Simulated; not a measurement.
**B on Rh(100): change of the work function**

Aim: the work function of Rh(100) at several coverages of B (bridge site), and the dipole that each adsorbate carries.

Calculated with an electronic-structure code; plane-wave DFT, RPBE, built-in PAW, in the first sound run; inputs show where later runs differ.

**1. The structure**

The cell holds 4 atoms: 4 Rh. Cell: a = 2.687 Å, b = 2.687 Å, c = 23.700 Å, α = 90.0°, β = 90.0°, γ = 90.0°. Vacuum lies along c.

**2. The clean slab**

The bare slab comes first, as the zero from which every change is counted. The two lowest layers are held at bulk places and the upper ones relax. The dipole correction removes the false field that a one-sided slab makes across the periodic vacuum, so each face gets a flat vacuum level of its own.

The input, input.yaml:

```yaml
crystal:
  lattice:
    - [2.6870057685, 0.0, 0.0]
    - [0.0, 2.6870057685, 0.0]
    - [0.0, 0.0, 23.7]
  atoms:
    - { symbol: Rh, position: [0.5, 0.5, 0.3797468354] }
    - { symbol: Rh, position: [0.0, 0.0, 0.4599156118] }
    - { symbol: Rh, position: [0.5, 0.5, 0.5400843882] }
    - { symbol: Rh, position: [0.0, 0.0, 0.6202531646] }
kpoints:
  mp_grid: { grid: [11, 11, 1] }
hamiltonian:
  xc: rpbe
scf:
  occupations: { method: fermi_dirac, width: 0.1 }
  convergence: { dr2_threshold: 1.0e-08 }
efield:
  axis: 3
  dipole_correction: true
  ramp_position: 0.97
  ramp_width: 0.06
relax:
  f_tol: 0.02
  max_steps: 60
  constraints: [{ sites: [0, 1] }]
output:
  write_potential: true
  write_density: true
  volumetric_format: npy
```

Command:

```
> dft run input.yaml --threads 4 --pin off --max-ram 12288MiB --backend cpu --events-out ev --progress --plain --runs-dir out
```

Numbers of over 12 decimals in the logs are rounded to 6 here.

Log:

```text
Engine: dft, aarch64-unknown-linux-gnu
Pseudopotentials: kind: paw
Pseudopotential: Rh, paw, valence charge 17, recommended cutoff 420 eV (normal), Rh.paw
Functional definition: RPBE
  parameter kappa = 0.804
  parameter beta = 0.066725
  exchange = rpbe_x(kappa = kappa, mu = beta*pi^2/3)
  correlation = pbe_c(beta = beta)
Crystal: 4 atoms, lattice volume = 171.114 Å³
Basis set: ecut = 420 eV, 3379 PW (Γ), exchange–correlation on 36×36×320 points (8 copies of the dense FFT grid, shifted against one another)
Bands: 41, of which v1, the nominal top of the filled ones, is band 34 counted from 1 (33 counted from 0)
Symmetry: 8 space group operations
k-points: 21 of 121
Non-local potential: Rh, projectors of the file, l = 0: 3, l = 1: 2, l = 2: 2, l = 3: 1
PAW form: soft (Blöchl's): semilocal exchange-correlation on the pseudo side does not see the compensation charge
PAW frozen core: Rh, regenerated for the run's functional, and the local potential with it (the file was generated under x = pbe(κ = 0.804, μ = 0.219515), c = pbe(β = 0.066725))
PAW one-centre angular grid: Rh, 590 points (default); XC on 64 Gauss nodes
Initial density: superposition of atomic densities (neutral atoms: chi_scale 0, normalization atom), corrected by the library's trained network
Initial wavefunctions: pseudopotential atomic-orbital guess
Functional: x = rpbe, c = pbe(β = 0.066725)
SCF iter   1: F=—  HF=-25639.612242 eV  |F-HF|=—  |Δ(HF+E_count)|=         —  Δρ=5.94e-3  dr2=1.57e-1  ethr=1.77e-3  p=0.000 e·Å  D=3.74e-14 V/Å  ΔV_dip=-0.00 eV  dr2_dipole=5.08e-7  V_vac-E_F(+/−)=4.70/4.70 eV  ⟨swp⟩=8.1  Hψ=3977  notcnv=0
efield: sawtooth ramp at fractional position 0.9700 (set: `efield.ramp_position`, or a place that a band, a saddle search or an elastic batch's reference lends), width 0.0600; the density the first Hamiltonian is built on has a dipole p = 0.000 e·Å; the dipole correction subtracts the counter field D = 3.74e-14 V/Å, which shifts the + side's vacuum level by -0.00 eV against the − side's; the planar-averaged density in the ramp window peaks in size at 4.1e-6 e/Å³
preconditioner: auto → LDOS  [metal: Δε(μ)=0.007 eV  Ē_g=5.323 eV  σ=0.100 eV  W_gap=0.02  n_scr=20 (ndim 8)  ℏωp=17.0 eV  f_vac=0.612  D(μ)=7.40/eV (n_scr^D=64)  β→1.0]
SCF iter   2: F=—  HF=-25639.613647 eV  |F-HF|=—  |Δ(HF+E_count)|=   1.40e-3  Δρ=4.63e-3  dr2=3.30e-2  ethr=2.31e-4  p=0.000 e·Å  D=6.37e-5 V/Å  ΔV_dip=-0.00 eV  dr2_dipole=4.21e-7  V_vac-E_F(+/−)=4.92/4.92 eV  ⟨swp⟩=2.1  Hψ=1534  notcnv=0  defer=3
SCF iter   3: F=—  HF=-25639.606382 eV  |F-HF|=—  |Δ(HF+E_count)|=   7.26e-3  Δρ=7.88e-4  dr2=5.11e-3  ethr=4.85e-5  p=-0.000 e·Å  D=-3.14e-5 V/Å  ΔV_dip=0.00 eV  dr2_dipole=8.55e-8  V_vac-E_F(+/−)=4.87/4.87 eV  ⟨swp⟩=2.9  Hψ=1970  notcnv=0  defer=3
SCF iter   4: F=—  HF=-25639.606304 eV  |F-HF|=—  |Δ(HF+E_count)|=   7.78e-5  Δρ=3.85e-4  dr2=2.61e-4  ethr=7.51e-6  p=0.000 e·Å  D=2.27e-5 V/Å  ΔV_dip=-0.00 eV  dr2_dipole=3.36e-7  V_vac-E_F(+/−)=4.89/4.89 eV  ⟨swp⟩=1.9  Hψ=978  notcnv=0  defer=3
SCF iter   5: F=—  HF=-25639.606353 eV  |F-HF|=—  |Δ(HF+E_count)|=   4.85e-5  Δρ=9.65e-5  dr2=1.85e-5  ethr=3.84e-7  p=0.000 e·Å  D=1.48e-6 V/Å  ΔV_dip=-0.00 eV  dr2_dipole=5.38e-9  V_vac-E_F(+/−)=4.89/4.89 eV  ⟨swp⟩=2.1  Hψ=1248  notcnv=0  defer=3
SCF iter   6: F=—  HF=-25639.606152 eV  |F-HF|=—  |Δ(HF+E_count)|=   2.01e-4  Δρ=2.42e-5  dr2=1.57e-6  ethr=2.72e-8  p=0.000 e·Å  D=4.98e-6 V/Å  ΔV_dip=-0.00 eV  dr2_dipole=4.23e-8  V_vac-E_F(+/−)=4.89/4.89 eV  ⟨swp⟩=2.4  Hψ=1353  notcnv=0  defer=3
SCF iter   7: F=—  HF=-25639.606159 eV  |F-HF|=—  |Δ(HF+E_count)|=   7.45e-6  Δρ=8.12e-6  dr2=1.43e-7  ethr=2.31e-9  p=-0.000 e·Å  D=-2.31e-6 V/Å  ΔV_dip=0.00 eV  dr2_dipole=9.64e-10  V_vac-E_F(+/−)=4.89/4.89 eV  ⟨swp⟩=2.2  Hψ=1345  notcnv=0  defer=3
SCF iter   8: F=—  HF=-25639.606159 eV  |F-HF|=—  |Δ(HF+E_count)|=   1.22e-7  Δρ=3.02e-6  dr2=1.89e-8  ethr=2.11e-10  p=0.000 e·Å  D=9.44e-7 V/Å  ΔV_dip=-0.00 eV  dr2_dipole=1.31e-9  V_vac-E_F(+/−)=4.89/4.89 eV  ⟨swp⟩=2.6  Hψ=1774  notcnv=0  defer=3
SCF iter   9: F=-25639.606159 eV  HF=-25639.606159 eV  |F-HF|=8.66e-9  |Δ(HF+E_count)|=   2.96e-8  Δρ=1.29e-6  dr2=2.56e-9  ethr=1.47e-11  p=0.000 e·Å  D=1.48e-7 V/Å  ΔV_dip=-0.00 eV  dr2_dipole=6.79e-12  V_vac-E_F(+/−)=4.89/4.89 eV  ⟨swp⟩=10.2  Hψ=6212  notcnv=0
SCF 1 converged in 9 iterations: F = -25639.606159 eV  dr2 = 2.56e-9
  greatest PAW one-centre occupation: 1.000 electrons in one spin orbital (limit 2), on the Rh atom at site 2 (counted from 0), in its partial waves of l = 0
relax step   1: F+E_penalty+E_count = -25639.60615935 eV  Δ(F+E_penalty+E_count) = +0.000e0 eV  max|allowed force component| = 4.257e-1 eV/Å  Δτ_max = 0.0000 Å  (9 SCF iters, accepted)
Initial density: handed on by an earlier stage of this run
Initial wavefunctions: those handed on with the density
iter 1 solved again at ethr=5.70e-4 eV; its pass at ethr=3.10e-3 eV (dr2=3.88e-1 eV) is discarded
SCF iter   1: F=—  HF=-25639.630641 eV  |F-HF|=—  |Δ(HF+E_count)|=         —  Δρ=8.47e-3  dr2=4.22e-1  ethr=5.70e-4  p=0.000 e·Å  D=3.24e-8 V/Å  ΔV_dip=-0.00 eV  dr2_dipole=1.17e-1  V_vac-E_F(+/−)=4.90/4.90 eV  ⟨swp⟩=1.1  Hψ=3075  notcnv=0  defer=3
efield: sawtooth ramp at fractional position 0.9700 (set: `efield.ramp_position`, or a place that a band, a saddle search or an elastic batch's reference lends), width 0.0600; the density the first Hamiltonian is built on has a dipole p = 0.000 e·Å; the dipole correction subtracts the counter field D = 3.24e-8 V/Å, which shifts the + side's vacuum level by -0.00 eV against the − side's; the planar-averaged density in the ramp window peaks in size at 9.2e-7 e/Å³
eigensolver tolerance schedule calibrated: the retry pair's looser diagonalisation under-reported the residual by θ = 0.08 (0.11/decade); ethr = c·dr2/N_el runs at the constant in force after the calibration composes with the one it found (an armed cap, an earlier calibration), c = 8.1e-2
preconditioner: auto → LDOS  [metal: Δε(μ)=0.018 eV  Ē_g=5.276 eV  σ=0.100 eV  W_gap=0.04  n_scr=20 (ndim 8)  ℏωp=17.0 eV  f_vac=0.609  D(μ)=7.50/eV (n_scr^D=64)  β→1.0]
SCF iter   2: F=—  HF=-25639.622252 eV  |F-HF|=—  |Δ(HF+E_count)|=   8.39e-3  Δρ=3.86e-3  dr2=4.27e-2  ethr=5.02e-4  p=0.001 e·Å  D=1.21e-3 V/Å  ΔV_dip=-0.03 eV  dr2_dipole=1.13e-2  V_vac-E_F(+/−)=4.87/4.90 eV  ⟨swp⟩=2.4  Hψ=1284  notcnv=0  defer=3
SCF iter   3: F=—  HF=-25639.619751 eV  |F-HF|=—  |Δ(HF+E_count)|=   2.50e-3  Δρ=2.37e-3  dr2=1.13e-2  ethr=5.07e-5  p=-0.002 e·Å  D=-1.80e-3 V/Å  ΔV_dip=0.04 eV  dr2_dipole=1.18e-3  V_vac-E_F(+/−)=4.94/4.90 eV  ⟨swp⟩=2.7  Hψ=1800  notcnv=0  defer=3
SCF iter   4: F=—  HF=-25639.617544 eV  |F-HF|=—  |Δ(HF+E_count)|=   2.21e-3  Δρ=5.29e-4  dr2=3.52e-4  ethr=1.34e-5  p=-0.000 e·Å  D=-4.12e-4 V/Å  ΔV_dip=0.01 eV  dr2_dipole=2.87e-7  V_vac-E_F(+/−)=4.91/4.90 eV  ⟨swp⟩=2.3  Hψ=1456  notcnv=0  defer=3
SCF iter   5: F=—  HF=-25639.617513 eV  |F-HF|=—  |Δ(HF+E_count)|=   3.14e-5  Δρ=1.62e-4  dr2=7.04e-5  ethr=4.19e-7  p=-0.000 e·Å  D=-1.66e-4 V/Å  ΔV_dip=0.00 eV  dr2_dipole=5.22e-6  V_vac-E_F(+/−)=4.91/4.90 eV  ⟨swp⟩=2.7  Hψ=1786  notcnv=0  defer=3
SCF iter   6: F=—  HF=-25639.617263 eV  |F-HF|=—  |Δ(HF+E_count)|=   2.50e-4  Δρ=6.04e-5  dr2=8.64e-6  ethr=8.36e-8  p=-0.000 e·Å  D=-1.18e-4 V/Å  ΔV_dip=0.00 eV  dr2_dipole=6.01e-9  V_vac-E_F(+/−)=4.91/4.90 eV  ⟨swp⟩=2.0  Hψ=1156  notcnv=0  defer=3
SCF iter   7: F=—  HF=-25639.617263 eV  |F-HF|=—  |Δ(HF+E_count)|=   5.44e-7  Δρ=1.24e-5  dr2=6.43e-7  ethr=1.03e-8  p=-0.000 e·Å  D=-2.72e-5 V/Å  ΔV_dip=0.00 eV  dr2_dipole=2.41e-8  V_vac-E_F(+/−)=4.91/4.90 eV  ⟨swp⟩=2.3  Hψ=1200  notcnv=0  defer=3
SCF iter   8: F=—  HF=-25639.617264 eV  |F-HF|=—  |Δ(HF+E_count)|=   1.07e-6  Δρ=5.43e-6  dr2=7.99e-8  ethr=7.64e-10  p=-0.000 e·Å  D=-1.30e-5 V/Å  ΔV_dip=0.00 eV  dr2_dipole=3.90e-9  V_vac-E_F(+/−)=4.91/4.91 eV  ⟨swp⟩=2.2  Hψ=1260  notcnv=0  defer=3
SCF iter   9: F=-25639.617265 eV  HF=-25639.617265 eV  |F-HF|=6.05e-8  |Δ(HF+E_count)|=   3.95e-7  Δρ=1.65e-6  dr2=9.40e-9  ethr=1.19e-11  p=-0.000 e·Å  D=-4.17e-6 V/Å  ΔV_dip=0.00 eV  dr2_dipole=1.79e-13  V_vac-E_F(+/−)=4.91/4.91 eV  ⟨swp⟩=10.4  Hψ=6556  notcnv=0
SCF 2 converged in 9 iterations: F = -25639.617265 eV  dr2 = 9.40e-9
  greatest PAW one-centre occupation: 1.000 electrons in one spin orbital (limit 2), on the Rh atom at site 1 (counted from 0), in its partial waves of l = 0
relax step   2: F+E_penalty+E_count = -25639.61726472 eV  Δ(F+E_penalty+E_count) = -1.111e-2 eV  max|allowed force component| = 1.016e-1 eV/Å  Δτ_max = 0.0822 Å  (9 SCF iters, accepted)
SCF iter   1: F=—  HF=-25639.621073 eV  |F-HF|=—  |Δ(HF+E_count)|=         —  Δρ=2.93e-3  dr2=7.20e-2  ethr=5.98e-4  p=-0.000 e·Å  D=-4.11e-6 V/Å  ΔV_dip=0.00 eV  dr2_dipole=2.13e-2  V_vac-E_F(+/−)=4.90/4.90 eV  ⟨swp⟩=3.7  Hψ=1760  notcnv=0  defer=3
efield: sawtooth ramp at fractional position 0.9700 (set: `efield.ramp_position`, or a place that a band, a saddle search or an elastic batch's reference lends), width 0.0600; the density the first Hamiltonian is built on has a dipole p = -0.000 e·Å; the dipole correction subtracts the counter field D = -4.11e-6 V/Å, which shifts the + side's vacuum level by +0.00 eV against the − side's; the planar-averaged density in the ramp window peaks in size at 4.2e-6 e/Å³
preconditioner: auto → LDOS  [metal: Δε(μ)=0.032 eV  Ē_g=5.295 eV  σ=0.100 eV  W_gap=0.08  n_scr=20 (ndim 8)  ℏωp=17.0 eV  f_vac=0.611  D(μ)=7.61/eV (n_scr^D=72)  β→1.0]
SCF iter   2: F=—  HF=-25639.619970 eV  |F-HF|=—  |Δ(HF+E_count)|=   1.10e-3  Δρ=1.28e-3  dr2=4.38e-3  ethr=1.06e-4  p=-0.000 e·Å  D=-2.23e-4 V/Å  ΔV_dip=0.01 eV  dr2_dipole=1.13e-3  V_vac-E_F(+/−)=4.91/4.90 eV  ⟨swp⟩=1.4  Hψ=1038  notcnv=0  defer=3
SCF iter   3: F=—  HF=-25639.619568 eV  |F-HF|=—  |Δ(HF+E_count)|=   4.02e-4  Δρ=7.39e-4  dr2=9.15e-4  ethr=6.45e-6  p=0.001 e·Å  D=6.23e-4 V/Å  ΔV_dip=-0.01 eV  dr2_dipole=6.89e-5  V_vac-E_F(+/−)=4.89/4.90 eV  ⟨swp⟩=2.6  Hψ=1738  notcnv=0  defer=3
SCF iter   4: F=—  HF=-25639.619407 eV  |F-HF|=—  |Δ(HF+E_count)|=   1.61e-4  Δρ=1.10e-4  dr2=4.88e-5  ethr=1.35e-6  p=0.000 e·Å  D=8.43e-5 V/Å  ΔV_dip=-0.00 eV  dr2_dipole=3.49e-6  V_vac-E_F(+/−)=4.90/4.90 eV  ⟨swp⟩=2.0  Hψ=1274  notcnv=0  defer=3
SCF iter   5: F=—  HF=-25639.619174 eV  |F-HF|=—  |Δ(HF+E_count)|=   2.33e-4  Δρ=5.19e-5  dr2=7.48e-6  ethr=7.18e-8  p=0.000 e·Å  D=7.06e-5 V/Å  ΔV_dip=-0.00 eV  dr2_dipole=3.10e-7  V_vac-E_F(+/−)=4.90/4.90 eV  ⟨swp⟩=2.0  Hψ=1280  notcnv=0  defer=3
SCF iter   6: F=—  HF=-25639.619178 eV  |F-HF|=—  |Δ(HF+E_count)|=   4.05e-6  Δρ=2.13e-5  dr2=1.53e-6  ethr=1.10e-8  p=0.000 e·Å  D=4.34e-5 V/Å  ΔV_dip=-0.00 eV  dr2_dipole=5.59e-8  V_vac-E_F(+/−)=4.90/4.90 eV  ⟨swp⟩=1.6  Hψ=984  notcnv=0  defer=3
SCF iter   7: F=—  HF=-25639.619179 eV  |F-HF|=—  |Δ(HF+E_count)|=   2.84e-7  Δρ=5.63e-6  dr2=6.90e-8  ethr=2.25e-9  p=0.000 e·Å  D=8.67e-6 V/Å  ΔV_dip=-0.00 eV  dr2_dipole=2.50e-9  V_vac-E_F(+/−)=4.90/4.90 eV  ⟨swp⟩=1.6  Hψ=927  notcnv=0  defer=3
SCF iter   8: F=-25639.619179 eV  HF=-25639.619179 eV  |F-HF|=6.87e-8  |Δ(HF+E_count)|=   3.62e-7  Δρ=1.74e-6  dr2=8.79e-9  ethr=1.47e-11  p=-0.000 e·Å  D=-1.56e-6 V/Å  ΔV_dip=0.00 eV  dr2_dipole=1.08e-9  V_vac-E_F(+/−)=4.90/4.90 eV  ⟨swp⟩=10.9  Hψ=6683  notcnv=0
SCF 3 converged in 8 iterations: F = -25639.619179 eV  dr2 = 8.79e-9
relax step   3: F+E_penalty+E_count = -25639.61917915 eV  Δ(F+E_penalty+E_count) = -1.914e-3 eV  max|allowed force component| = 1.881e-2 eV/Å  Δτ_max = 0.0295 Å  (8 SCF iters, accepted)
NSCF: frozen V_eff on 21 k-points
the band table was solved once a step of the walk had ended and its energy, with any forces and stress, was formed, with the checks that follow a solve (4656 applications of the Hamiltonian). They found nothing against the state; the energy, forces and stress were not computed again (output.eigenvalues in the input reference)
WARN: The input density's exchange-correlation potential varies sharply where the density is thin. Do not read a vacuum level from v_tot or v_xc, or from such a field of the output density. On a cell that repeats whose density bears no net charge and no dipole along the vacuum's axis use v_es (v_loc + v_h of the components); under efield.dipole_correction with no amplitude use v_es + v_field, which holds any external [...]
SCF converged after 8 iterations
Free energy (F): -25639.619179 eV
Harris-Foulkes:  -25639.619179 eV  (|F-HF|=6.87e-8)
Internal energy: -25639.372721 eV  (E = F + TS)
E sigma→0 (E₀):  -25639.495950 eV
Entropy (-TS):   -0.246458 eV (-61.615 meV/atom)
Fermi energy:    3.898568 eV
Dipole field:    D = 0.000046 V/Å  (p = 0.000044 e·Å, saw-weighted, corrected)
Work function:   Φ+ = 4.9021 eV   Φ− = 4.9032 eV
Levels:          The Fermi level and band energies are counted from a zero that moves with the ramp; work functions are not
--- Per-component energies (eV) ---
  E_band       = -1571.139126
  E_kinetic    = 2289.067516
  E_local      = -112802.000669  (includes V_loc(G=0)·N_el)
  E_nonlocal   = 1419.586775
  E_hartree    = 54857.616759
  E_xc         = -884.638384
  E_vxc        = -1108.474694  (∫ρ·V_xc dr)
  E_paw        = -14378.711489  (= ΣΔE_a)
  E_vpaw       = -1084.562659  (= ΣTr[D̂ρ^β])
  E_aug_tail   = 0.003555  (compensation charges beyond the density's cutoff)
  E_efield     = 0.000000  (sawtooth field / dipole correction)
  E_vefield    = -0.000090  (∫n·V_field dr)
  E_ewald      = 43860.119660
  E_core_change = -0.416443  (= ΣΔE_core)
  E_smearing   = -0.246458  (= −TS)
  E_closure    = -0.000000  (closes the sum)
  Σ components = -25639.619179   (vs F -25639.619179, Δ=0.00e0)
--- Forces (eV/Å), atoms counted from 1 ---
  atom   1  Rh     0.00000000     0.00000000     0.07092728
  atom   2  Rh     0.00000000     0.00000000    -0.07489211
  atom   3  Rh     0.00000000     0.00000000     0.01881310
  atom   4  Rh     0.00000000     0.00000000    -0.01485807
  max |Σ_I F_I| component: 9.80e-6 eV/Å
--- Band table (eV; the first three rows and the last of 21) ---
  k-point 0: bands = [... 30 lower, 2.8164, 3.2377, 3.7130, 3.7866, 3.7866, 4.3647, 4.5321, 4.6403, ... 3 higher]
  k-point 1: bands = [... 30 lower, 3.1962, 3.2040, 3.2978, 3.3081, 4.0442, 4.0486, 4.1732, 4.4127, ... 3 higher]
  k-point 2: bands = [... 30 lower, 2.8259, 2.9324, 3.0575, 3.0579, 3.9060, 3.9376, 4.2454, 4.3928, ... 3 higher]
  k-point 20: bands = [... 30 lower, 4.1131, 4.1562, 4.6740, 4.7887, 5.1941, 5.2675, 8.0753, 9.0118, ... 3 higher]
--- Relaxed structure (3 steps of the walk, 3 accepted, 0 SCFs on fresh bases) ---
  F+E_penalty+E_count = -25639.61917915 eV   max|allowed force component| = 1.881e-2 eV/Å
  atoms:
    - { symbol: Rh, position: [0.500000, 0.500000, 0.3797468354] }
    - { symbol: Rh, position: [0.0, 0.0, 0.4599156118] }
    - { symbol: Rh, position: [0.500000, 0.500000, 0.542659] }
    - { symbol: Rh, position: [0, 0.0, 0.622481] }
```

Wall time 13 s (4 threads of Arm Neoverse V1, shared host); peak memory 0.48 GiB.

The steps of the relaxation:

```
step  energy less that of the first step (eV)  largest force component (eV/Å)
   1                                   0.0000                          0.4257
   2                                  -0.0111                          0.1016
   3                                  -0.0130                          0.0188
```

The run keeps the 8 symmetry operations that it works with, so distortions that break them were not tested.

The atoms that moved most (Å):

```csv
atom,dx,dy,dz,length
Rh3,0.000,0.000,0.061,0.061
Rh4,0.000,0.000,0.053,0.053
```

The relaxed structure:

```cif
data_structure
_symmetry_space_group_name_H-M 'P 1'
_symmetry_Int_Tables_number 1
_cell_length_a 2.6870
_cell_length_b 2.6870
_cell_length_c 23.7000
_cell_angle_alpha 90.000
_cell_angle_beta 90.000
_cell_angle_gamma 90.000
_cell_volume 171.11
loop_
_atom_site_label
_atom_site_type_symbol
_atom_site_fract_x
_atom_site_fract_y
_atom_site_fract_z
_atom_site_occupancy
Rh1 Rh 0.50000 0.50000 0.37975 1
Rh2 Rh 0.00000 0.00000 0.45992 1
Rh3 Rh 0.50000 0.50000 0.54266 1
Rh4 Rh 0.00000 0.00000 0.62248 1
```

Numbers from this step:

```
energy at zero smearing   : -25639.4959 eV
work function, upper face : 4.902 eV
dipole along the normal   : 4.38e-5 e·Å
```

Running mean over 1.9 Å of the planar mean; the ramp of the sawtooth is left out. Table of electron's electrostatic potential energy less the Fermi level by z:

z (Å), electron's electrostatic potential energy less the Fermi level (eV) and a bar from the least value:
```
        3        4.9 ##############################
        4        4.9 ##############################
        5        4.9 ##############################
        6        4.8 ##############################
        7        4.2 #############################
        8       -3.7 ################
        9      -12.5 #
       10      -13.0 
       11      -13.1 
       12      -12.4 #
       13      -13.2 
       14      -13.1 
       15      -11.7 ##
       16       -0.5 #####################
       17        4.5 #############################
       18        4.9 ##############################
       19        4.9 ##############################
       20        4.9 ##############################
```

The relaxation took 3 steps and lowered the energy by 0.013 eV; the largest force on the free atoms ends at 0.019 eV/Å.

The work function of the upper face is 4.90 eV.

(Part 1 of 5 ends here.)

[Logs are printed without paths, hosts, clocks, repeated set-up lines and the standing remarks that a program may print on its own settings, such as how far it seeks lower states.]

[Hosts, paths, dates, database ids (printed as entryN), source tags and the programs' standing remarks are cut or masked in the printed files.]

[Maps of the electrostatic potential energy from the program leave out the sawtooth potential of an applied field or a dipole correction, so their vacuum need not be flat; planar profiles and work functions include it.]
